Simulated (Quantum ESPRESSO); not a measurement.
# Band extrema and thermoelectric coefficients of GaSb, part 5 of 6

How do electrons and holes move in GaSb? Find the band edges, their curvature and the transport coefficients against doping.

Quantum ESPRESSO 7.5; DFT PBEsol, scalar-relativistic, plane waves, GBRV ultrasoft pseudopotentials.

So far, gap on the ground-state mesh (eV): step 3 (relaxing the structure) 0.0631. The relaxed cell has a = 6.095 Å (conventional setting).

## 7. Search between mesh points

An extremum need not lie on a mesh point. Small steps around each candidate give slope and curvature, and a Newton step moves towards the true extremum.

Input file bands.in:

```
&control
  verbosity = 'high'
   calculation = 'bands'
   prefix = 'x'
   outdir = './tmp'
   pseudo_dir = './pseudo'
/
&system
  nbnd = 25
   ibrav = 0
   nat = 2
   ntyp = 2
   ecutwfc = 45.0
   ecutrho = 270.0
   occupations = 'smearing'
   smearing = 'mv'
   degauss = 0.02
/
&electrons
  diago_full_acc = .true.
  diago_thr_init = 1.0d-9
   conv_thr = 1.0d-12
   mixing_beta = 0.7
   electron_maxstep = 100
/
ATOMIC_SPECIES
 Sb    121.7600  Sb.upf
 Ga     69.7230  Ga.upf
CELL_PARAMETERS angstrom
     0.000000000    3.047398186    3.047398186
     3.047398186    0.000000000    3.047398186
     3.047398186    3.047398186    0.000000000
ATOMIC_POSITIONS crystal
 Sb     0.000000000   0.000000000   0.000000000
 Ga     0.250000000   0.250000000   0.250000000
K_POINTS crystal
 19
   0.000000000  0.388888889  0.388888889 1
   0.000000000  0.412945150  0.412945150 1
   0.024056261  0.388888889  0.412945150 1
   0.024056261  0.412945150  0.388888889 1
   0.017010345  0.405899234  0.422909580 1
  -0.017010345  0.405899234  0.388888889 1
   0.017010345  0.422909580  0.405899234 1
  -0.017010345  0.388888889  0.405899234 1
   0.034020691  0.405899234  0.405899234 1
   0.000000000  0.371878543  0.405899234 1
   0.000000000  0.364832628  0.364832628 1
  -0.024056261  0.388888889  0.364832628 1
  -0.024056261  0.364832628  0.388888889 1
  -0.017010345  0.371878543  0.354868198 1
   0.017010345  0.371878543  0.388888889 1
  -0.017010345  0.354868198  0.371878543 1
   0.017010345  0.388888889  0.371878543 1
  -0.034020691  0.371878543  0.371878543 1
   0.000000000  0.405899234  0.371878543 1
```

Started as:

```sh
> OMP_NUM_THREADS=1 mpirun -n 4 pw.x -nk 4 -in bands.in > bands.out
```

What it wrote:

```text
[banner, memory and clock lines left out]
Program PWSCF v.7.5

     Atomic positions and unit cell read from directory:
     ./tmp/x.save/

     Message from routine setup:
     using ibrav=0 with symmetry is DISCOURAGED, use correct ibrav instead

     G-vector sticks info

     bravais-lattice index     =            0
     lattice parameter (alat)  =       8.1441  a.u.
     unit-cell volume          =     381.9568 (a.u.)^3
     number of atoms/cell      =            2
     number of atomic types    =            2
     number of electrons       =        34.00
     number of Kohn-Sham states=           25
     kinetic-energy cutoff     =      45.0000  Ry
     charge density cutoff     =     270.0000  Ry
     Exchange-correlation= SLA  PW   PSX  PSC
                           (   1   4  10   8   0   0   0)

     celldm(1)=   8.144099  celldm(2)=   0.000000  celldm(3)=   0.000000
     celldm(4)=   0.000000  celldm(5)=   0.000000  celldm(6)=   0.000000

     crystal axes: (cart. coord. in units of alat)
               a(1) = (   0.000000   0.707107   0.707107 )
               a(2) = (   0.707107   0.000000   0.707107 )
               a(3) = (   0.707107   0.707107   0.000000 )

     reciprocal axes: (cart. coord. in units 2 pi/alat)
               b(1) = ( -0.707107  0.707107  0.707107 )
               b(2) = (  0.707107 -0.707107  0.707107 )
               b(3) = (  0.707107  0.707107 -0.707107 )

     PseudoPot. # 1 for Sb read from file:
     ./pseudo/Sb.upf
     Pseudo is Ultrasoft + core correction, Zval = 15.0
     Using radial grid of  891 points,  6 beta functions with:
                l(1) =   0
                l(2) =   0
                l(3) =   1
                l(4) =   1
                l(5) =   2
                l(6) =   2
     Q(r) pseudized with  8 coefficients,  rinner =    1.350   1.350   1.350
                                                       1.350   1.350

     PseudoPot. # 2 for Ga read from file:
     ./pseudo/Ga.upf
     Pseudo is Ultrasoft + core correction, Zval = 19.0
     Using radial grid of  871 points,  6 beta functions with:
                l(1) =   0
                l(2) =   0
                l(3) =   1
                l(4) =   1
                l(5) =   2
                l(6) =   2
     Q(r) pseudized with  8 coefficients,  rinner =    1.250   1.250   1.250
                                                       1.250   1.250

     atomic species   valence    mass     pseudopotential
     Sb               15.00   121.76000     Sb( 1.00)
     Ga               19.00    69.72300     Ga( 1.00)

     24 Sym. Ops. (no inversion) found

   Cartesian axes

     site n.     atom                  positions (alat units)
         1        Sb     tau(   1) = (   0.0000000   0.0000000   0.0000000  )
         2        Ga     tau(   2) = (   0.3535534   0.3535534   0.3535534  )

   Crystallographic axes

     site n.     atom                  positions (cryst. coord.)
         1        Sb     tau(   1) = (  0.0000000  0.0000000  0.0000000  )
         2        Ga     tau(   2) = (  0.2500000  0.2500000  0.2500000  )

     number of k points=    19  Marzari-Vanderbilt smearing, width (Ry)=  0.0200
                       cart. coord. in units 2pi/alat
        k(    1) = (   0.5499719  -0.0000000   0.0000000), wk =   0.1052632
        k(    2) = (   0.5839926   0.0000000  -0.0000000), wk =   0.1052632
        k(    3) = (   0.5499719   0.0340207   0.0000000), wk =   0.1052632
        k(    4) = (   0.5499719   0.0000000   0.0340207), wk =   0.1052632
        k(    5) = (   0.5740282   0.0240563  -0.0000000), wk =   0.1052632
        k(    6) = (   0.5740282  -0.0240563  -0.0000000), wk =   0.1052632
        [...]

                       cryst. coord.
        k(    1) = (   0.0000000   0.3888889   0.3888889), wk =   0.1052632
        k(    2) = (  -0.0000000   0.4129451   0.4129451), wk =   0.1052632
        k(    3) = (   0.0240563   0.3888889   0.4129451), wk =   0.1052632
        k(    4) = (   0.0240563   0.4129451   0.3888889), wk =   0.1052632
        k(    5) = (   0.0170103   0.4058992   0.4229096), wk =   0.1052632
        k(    6) = (  -0.0170103   0.4058992   0.3888889), wk =   0.1052632
        [...]

     Dense  grid:    28643 G-vectors     FFT dimensions: (  45,  45,  45)

     Smooth grid:    15593 G-vectors     FFT dimensions: (  36,  36,  36)

     Dynamical RAM for                 wfc:       0.74 MB

     Dynamical RAM for     wfc (w. buffer):       0.74 MB

     Dynamical RAM for           str. fact:       0.87 MB

     Dynamical RAM for           local pot:       0.00 MB

     Dynamical RAM for          nlocal pot:       1.07 MB

     Dynamical RAM for                qrad:       2.64 MB

     Dynamical RAM for          rho,v,vnew:       3.40 MB

     Dynamical RAM for           G-vectors:       1.76 MB

     Dynamical RAM for          h,s,v(r/c):       0.11 MB

     Dynamical RAM for          <psi|beta>:       0.01 MB

     Dynamical RAM for                 psi:       1.49 MB

     Dynamical RAM for                hpsi:       1.49 MB

     Dynamical RAM for                spsi:       1.49 MB

     Dynamical RAM for      wfcinit/wfcrot:       1.50 MB

     Dynamical RAM for           addusdens:      20.76 MB

     Check: negative core charge=   -0.000004

     The potential is recalculated from file :
     ./tmp/x.save/charge-density

     Starting wfcs are   21 randomized atomic wfcs +    4 random wfcs

     Band Structure Calculation
     Davidson diagonalization with overlap

     Computing kpt #:     1  of     5 on this pool

     Computing kpt #:     2  of     5 on this pool

     Computing kpt #:     3  of     5 on this pool

     Computing kpt #:     4  of     5 on this pool

     Computing kpt #:     5  of     5 on this pool

     ethr =  1.00E-09,  avg # of iterations = 40.9

     End of band structure calculation

          k = 0.5500-0.0000 0.0000 (  1964 PWs)   bands (ev):

   -86.1327 -86.1327 -86.1323 -20.4780 -20.4694 -20.4694 -20.4560 -20.4516
    -6.7490  -6.6803  -6.6803  -6.6641  -6.6496  -1.4123   2.2188   5.8376
     5.8376   9.0743   9.8924  15.9726  15.9726  16.8769  19.1202  19.5280
    21.1659

          k = 0.5840 0.0000-0.0000 (  1956 PWs)   bands (ev):

   -86.1326 -86.1326 -86.1323 -20.4781 -20.4690 -20.4690 -20.4562 -20.4514
    -6.7510  -6.6790  -6.6790  -6.6648  -6.6495  -1.2245   1.9430   5.7652
     5.7652   9.0646   9.7357  16.3169  16.3169  17.2823  19.3859  19.6007
    20.7547

          k = 0.5500 0.0340 0.0000 (  1958 PWs)   bands (ev):

   -86.1326 -86.1326 -86.1323 -20.4779 -20.4694 -20.4694 -20.4560 -20.4516
    -6.7489  -6.6805  -6.6804  -6.6640  -6.6497  -1.4082   2.2148   5.8080
     5.8315   9.1235   9.9272  15.7598  15.9687  17.0376  19.1532  19.4432
    21.0211

          k = 0.5500 0.0000 0.0340 (  1958 PWs)   bands (ev):

   -86.1326 -86.1326 -86.1323 -20.4779 -20.4694 -20.4694 -20.4560 -20.4516
    -6.7489  -6.6805  -6.6804  -6.6640  -6.6497  -1.4082   2.2148   5.8080
     5.8315   9.1235   9.9272  15.7598  15.9687  17.0376  19.1532  19.4432
    21.0211

     [... levels at further points cut ...]
          k = 0.5500-0.0241 0.0241 (  1959 PWs)   bands (ev):

   -86.1326 -86.1326 -86.1323 -20.4779 -20.4694 -20.4694 -20.4560 -20.4516
    -6.7489  -6.6805  -6.6804  -6.6640  -6.6497  -1.4082   2.2148   5.7955
     5.8447   9.1218   9.9285  15.7997  15.9209  17.0469  19.1516  19.4464
    21.0141

     XML data file, pseudopotentials, collected wavefunctions
```

Run time: 5.8 s. Hardware: 4 MPI ranks of Arm Neoverse N1, shared host; peak memory 0.08 GiB; 23 s of CPU time.

## 8. Locating the extrema

Input file bands.in:

```
&control
  verbosity = 'high'
   calculation = 'bands'
   prefix = 'x'
   outdir = './tmp'
   pseudo_dir = './pseudo'
/
&system
  nbnd = 25
   ibrav = 0
   nat = 2
   ntyp = 2
   ecutwfc = 45.0
   ecutrho = 270.0
   occupations = 'smearing'
   smearing = 'mv'
   degauss = 0.02
/
&electrons
  diago_full_acc = .true.
  diago_thr_init = 1.0d-9
   conv_thr = 1.0d-12
   mixing_beta = 0.7
   electron_maxstep = 100
/
ATOMIC_SPECIES
 Sb    121.7600  Sb.upf
 Ga     69.7230  Ga.upf
CELL_PARAMETERS angstrom
     0.000000000    3.047398186    3.047398186
     3.047398186    0.000000000    3.047398186
     3.047398186    3.047398186    0.000000000
ATOMIC_POSITIONS crystal
 Sb     0.000000000   0.000000000   0.000000000
 Ga     0.250000000   0.250000000   0.250000000
K_POINTS crystal
 19
   0.000000000  0.413220624  0.413220624 1
   0.000000000  0.421239378  0.421239378 1
   0.008018754  0.413220624  0.421239378 1
   0.008018754  0.421239378  0.413220624 1
   0.005670115  0.418890739  0.424560854 1
  -0.005670115  0.418890739  0.413220624 1
   0.005670115  0.424560854  0.418890739 1
  -0.005670115  0.413220624  0.418890739 1
   0.011340230  0.418890739  0.418890739 1
   0.000000000  0.407550509  0.418890739 1
   0.000000000  0.405201870  0.405201870 1
  -0.008018754  0.413220624  0.405201870 1
  -0.008018754  0.405201870  0.413220624 1
  -0.005670115  0.407550509  0.401880394 1
   0.005670115  0.407550509  0.413220624 1
  -0.005670115  0.401880394  0.407550509 1
   0.005670115  0.413220624  0.407550509 1
  -0.011340230  0.407550509  0.407550509 1
   0.000000000  0.418890739  0.407550509 1
```

What it wrote:

```text
[banner, memory and clock lines left out]
Program PWSCF v.7.5

     Atomic positions and unit cell read from directory:
     ./tmp/x.save/

     Message from routine setup:
     using ibrav=0 with symmetry is DISCOURAGED, use correct ibrav instead

     G-vector sticks info

     bravais-lattice index     =            0
     lattice parameter (alat)  =       8.1441  a.u.
     unit-cell volume          =     381.9568 (a.u.)^3
     number of atoms/cell      =            2
     number of atomic types    =            2
     number of electrons       =        34.00
[...]
20.7501

          k = 0.5957-0.0000 0.0000 (  1956 PWs)   bands (ev):

[...]
20.6205

          k = 0.5844 0.0113-0.0000 (  1965 PWs)   bands (ev):

[...]
20.7411

          k = 0.5844-0.0000 0.0113 (  1965 PWs)   bands (ev):

[...]
20.7411

     [... levels at further points cut ...]
          k = 0.5844-0.0080 0.0080 (  1963 PWs)   bands (ev):

[...]
-6.7510  -6.6791  -6.6790  -6.6648  -6.6495  -1.2220   1.9399   5.7595
     5.7653   9.0700   9.7381  16.3002  16.3144  17.3063  19.3925  19.5857
    20.7322

     XML data file, pseudopotentials, collected wavefunctions
```

Elapsed: 5.7 s, on 4 MPI ranks; peak memory 0.08 GiB.

(Part 5 of 6 ends here.)

[Launcher and loader lines and one remark on files are left out of these logs.]

[Logs are printed without paths, hosts, clocks, repeated set-up lines and the standing remarks that a program may print on its own settings, such as how far it seeks lower states.]

[Hosts, paths, dates, database ids (printed as entryN), source tags and the programs' standing remarks are cut or masked in the printed files.]
